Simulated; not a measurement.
# A ladder of settings on C(110) slab, H on the bottom face, stepped (81 atoms), part 2 of 2

Aim: see how far forces, energy and gap of C(110) slab, H on the bottom face, stepped (81 atoms) move when the settings change, and what each change costs. A setting counts as converged where the r.m.s. difference of forces stays under 1 % of the r.m.s. force.

Kohn-Sham DFT, PBE+D3(BJ), PAW (set soft_2), plane waves.

The cell: 57 C and 24 H. Beside vacuum, support functions can miss their usual error bounds without a warning. The main run has no spin polarisation. Only the Γ point is sampled in the main run, in a cell whose shortest periodic width is 10 Å.

So far, spacing of highest filled and lowest empty level: step 12 (the reference in detail) 0.260.

## (13) Local order

These statistics describe the geometry on which the runs were made.

Normalised to the volume that the atoms fill. g(r), total and by pair (bins of 0.1 Å):

| r (Å) | total | C-C | C-H | H-H |
| --- | --- | --- | --- | --- |
| 0.95 | 0.00 | 0.00 | 0.00 | 0.00 |
| 1.05 | 1.89 | 0.00 | 4.54 | 0.00 |
| 1.15 | 1.01 | 0.00 | 2.43 | 0.00 |
| 1.25 | 0.00 | 0.00 | 0.00 | 0.00 |
| 1.35 | 0.00 | 0.00 | 0.00 | 0.00 |
| 1.45 | 0.40 | 0.80 | 0.00 | 0.00 |
| 1.55 | 4.60 | 9.30 | 0.00 | 0.00 |
| 1.65 | 0.27 | 0.55 | 0.00 | 0.00 |
| 1.75 | 0.00 | 0.00 | 0.00 | 0.00 |
| 1.85 | 0.29 | 0.00 | 0.00 | 3.29 |
| 1.95 | 0.66 | 0.00 | 0.00 | 7.51 |
| 2.05 | 0.07 | 0.00 | 0.16 | 0.00 |
| 2.15 | 1.89 | 0.00 | 4.53 | 0.00 |
| 2.25 | 0.26 | 0.00 | 0.62 | 0.00 |
| 2.35 | 0.00 | 0.00 | 0.00 | 0.00 |
| 2.45 | 1.49 | 1.85 | 0.11 | 5.95 |
| 2.55 | 4.90 | 6.89 | 2.16 | 6.63 |
| 2.65 | 0.23 | 0.04 | 0.49 | 0.00 |
| 2.75 | 1.71 | 0.00 | 4.11 | 0.00 |
| 2.85 | 0.09 | 0.14 | 0.04 | 0.00 |
| 2.95 | 2.58 | 5.17 | 0.04 | 0.00 |
| 3.05 | 0.47 | 0.38 | 0.66 | 0.00 |
| 3.15 | 0.07 | 0.00 | 0.18 | 0.00 |
| 3.25 | 0.15 | 0.00 | 0.35 | 0.00 |
| 3.35 | 0.49 | 0.00 | 1.18 | 0.00 |
| 3.45 | 0.60 | 0.02 | 1.39 | 0.14 |
| 3.55 | 1.00 | 1.45 | 0.22 | 2.22 |
| 3.65 | 0.19 | 0.24 | 0.00 | 0.75 |
| 3.75 | 0.01 | 0.02 | 0.00 | 0.00 |
| 3.85 | 0.83 | 1.57 | 0.12 | 0.00 |
| 3.95 | 1.16 | 0.94 | 1.59 | 0.31 |
| 4.05 | 0.30 | 0.00 | 0.28 | 2.10 |
| 4.15 | 0.48 | 0.00 | 1.16 | 0.00 |
| 4.25 | 0.31 | 0.02 | 0.70 | 0.09 |
| 4.35 | 2.59 | 3.44 | 0.95 | 5.63 |
| 4.45 | 0.67 | 0.39 | 1.03 | 0.50 |
| 4.55 | 0.32 | 0.21 | 0.52 | 0.00 |
| 4.65 | 1.17 | 1.82 | 0.65 | 0.00 |
| 4.75 | 0.06 | 0.04 | 0.11 | 0.00 |
| 4.85 | 0.00 | 0.00 | 0.00 | 0.00 |
| 4.95 | 0.48 | 0.01 | 1.12 | 0.07 |
| 5.05 | 0.93 | 0.93 | 0.80 | 1.54 |
| 5.15 | 0.49 | 0.03 | 0.86 | 1.36 |
| 5.25 | 0.89 | 1.49 | 0.35 | 0.06 |

Bonds by pair of elements; cutoffs follow the first minimum of g(r), held within bounds set by covalent radii, and pairs that aren't listed don't count as bonded:

| pair A-B | cutoff (Å) | bonds | mean length (Å) | spread (Å) | shortest (Å) | B about A | A about B |
| --- | --- | --- | --- | --- | --- | --- | --- |
| C-C | 1.85 | 87 | 1.54 | 0.03 | 1.48 | 3.05 | 3.05 |
| C-H | 1.34 | 24 | 1.09 | 0.03 | 1.03 | 0.421 | 1 |

How many atoms have how many bonded neighbours:

| element | mean | 1 | 2 | 3 | 4 |
| --- | --- | --- | --- | --- | --- |
| C | 3.47 | 0 | 6 | 18 | 33 |
| H | 1 | 24 | 0 | 0 | 0 |

Bond angles (no mean is given where the spread exceeds 20°):

| angle | count | mean (°) | spread (°) |
| --- | --- | --- | --- |
| C-C-C | 186 | 109 | 1.6 |
| C-C-H | 72 | 110 | 2.1 |

Bond length by coordination (bonds to H left out):

| element | coordination | atoms | mean bond length (Å) |
| --- | --- | --- | --- |
| C | 2 | 6 | 1.54 |
| C | 3 | 18 | 1.54 |
| C | 4 | 33 | 1.54 |

For some of the pairs, g(r) has its first main peak near 1.54 Å (C-C) and 1.09 Å (C-H). With the cutoffs above, 58 % of C atoms have 4 and all H atoms have 1 bonded neighbour. The C-C-C angle averages 109° with a spread of 1.6°.

Local excerpt of 9 atoms (numbers count through the whole input) about C9, which has 2 bonded neighbours where the commonest count for C is 4; x, y, z are measured from there.

| atom | x | y | z | distance (Å) | bonds | Löwdin charge (e) | Fx | Fy | Fz (eV/Å) |
| --- | --- | --- | --- | --- | --- | --- | --- | --- | --- |
| C9 | 0.00 | 0.00 | 0.00 | 0.00 | 2 | -0.05 | 2.55 | -3.09 | -1.00 |
| C8 | -0.02 | 0.85 | -1.28 | 1.53 | 4 | 0.04 | -0.90 | 1.86 | 0.96 |
| C10 | 1.28 | -0.93 | 0.03 | 1.58 | 3 | 0.02 | -0.35 | 5.11 | -3.08 |
| C19 | 2.50 | 0.00 | 0.00 | 2.50 | 2 | -0.04 | -2.79 | -3.57 | -0.61 |
| C22 | 1.24 | 1.78 | -1.32 | 2.54 | 4 | 0.09 | 0.13 | -2.38 | 3.49 |
| C13 | -1.28 | 1.79 | -1.27 | 2.54 | 3 | 0.00 | 0.59 | -2.47 | -0.90 |
| C3 | -1.31 | -1.79 | -1.26 | 2.55 | 3 | 0.00 | 1.48 | -2.30 | -1.50 |
| C5 | 0.00 | -0.04 | -2.55 | 2.55 | 4 | -0.10 | -0.44 | -1.31 | 1.35 |
| C7 | 1.26 | -1.81 | -1.29 | 2.55 | 4 | 0.08 | 0.29 | -0.70 | 1.49 |

The column of bonds counts only the pairs C-C within 1.85 Å, C-H within 1.34 Å; other neighbours, such as metal atoms beside each other in a compound, aren't counted, and periodic images can show an atom twice.

## (14) Results

| Property | Result |
| --- | --- |
| free energy per atom | -180.6797 eV/atom |
| r.m.s. force component | 1.787 eV/Å |
| spacing of highest filled and lowest empty level | 0.2601 eV |
| wall time of the 8 DFT runs | 3.5 min |

In words: Tightening the reference moves its forces by 0.19 % with a cutoff of 500 eV and 6.2 % with the k-mesh 2×2×1, so it isn't converged in k-sampling. Of the other numerical variants, support functions low (0.22 %) stays within 1 % of the reference. Among the changes of functional, dispersion, potentials or spin set against this reference that can be judged, functional PBEsol+D3(BJ) moves the forces most, by 112 meV/Å r.m.s. (6.3 %). Left aside here: hamiltonian.pseudopotentials.kind = "paw", hamiltonian.pseudopotentials.source = "jth" and scf.initial_density.chi_scale = 0.1 (9.0 meV/Å). At 81 atoms the run with support functions low takes roughly 4.6 times the time of plane waves (whose run also made extra analyses, so the like-for-like ratio is larger), in 16 SCF cycles against 11. Differences between support functions and plane waves include what basis error the plane-wave run still has.

Between filled and empty levels lie 0.260 eV at Γ alone; the mesh holds the band edges only if they fold onto it, so the gap at this level can be narrower or closed, and states at the surface or the caps may set it. 4 levels are partly filled, by over 2 %, under the smearing. With the cutoffs above, 58 % of C atoms have 4 and all H atoms have 1 bonded neighbour.

Caveats: The geometry was built by rule, was displaced at random and isn't relaxed at this level: its force components are 1.8 eV/Å r.m.s. The slab bears a dipole and has periodic images along its normal, so a spurious field crosses the vacuum.

Measured cost of this study's runs, whether or not they are used above (H8C19, 81 atoms), all on 4 threads of AMD EPYC 7R43 (Zen 3), shared host:

| run | level | k-mesh | cutoff | runs | wall time |
| --- | --- | --- | --- | --- | --- |
| SCF and DOS | PBE+D3(BJ) | 1×1×1 | 420 eV | 2 | 11 to 14 s each |
| SCF and DOS | PBE+D3(BJ) | 1×1×1 | 500 eV | 1 | 15 s |
| SCF and DOS | PBEsol+D3(BJ) | 1×1×1 | 420 eV | 1 | 11 s |
| SCF and DOS | PBE+D3(BJ), low-accuracy support functions | 1×1×1 | 420 eV | 1 | 62 s |
| SCF and DOS | PBE+D3(BJ) | 1×1×1 | 820 eV | 1 | 28 s |
| SCF and DOS | PBE+D3(BJ) | 2×2×1 | 420 eV | 1 | 38 s |
| SCF (ended with an error) | PBE+D3(BJ), spin-orbit | – | – | 1 | 0.04 s |
| SCF and DOS | PBE+D3(BJ) | 1×1×1 | 780 eV | 1 | 28 s |

[Hosts, paths, dates, database ids (printed as entryN), source tags and the programs' standing remarks are cut or masked in the printed files.]
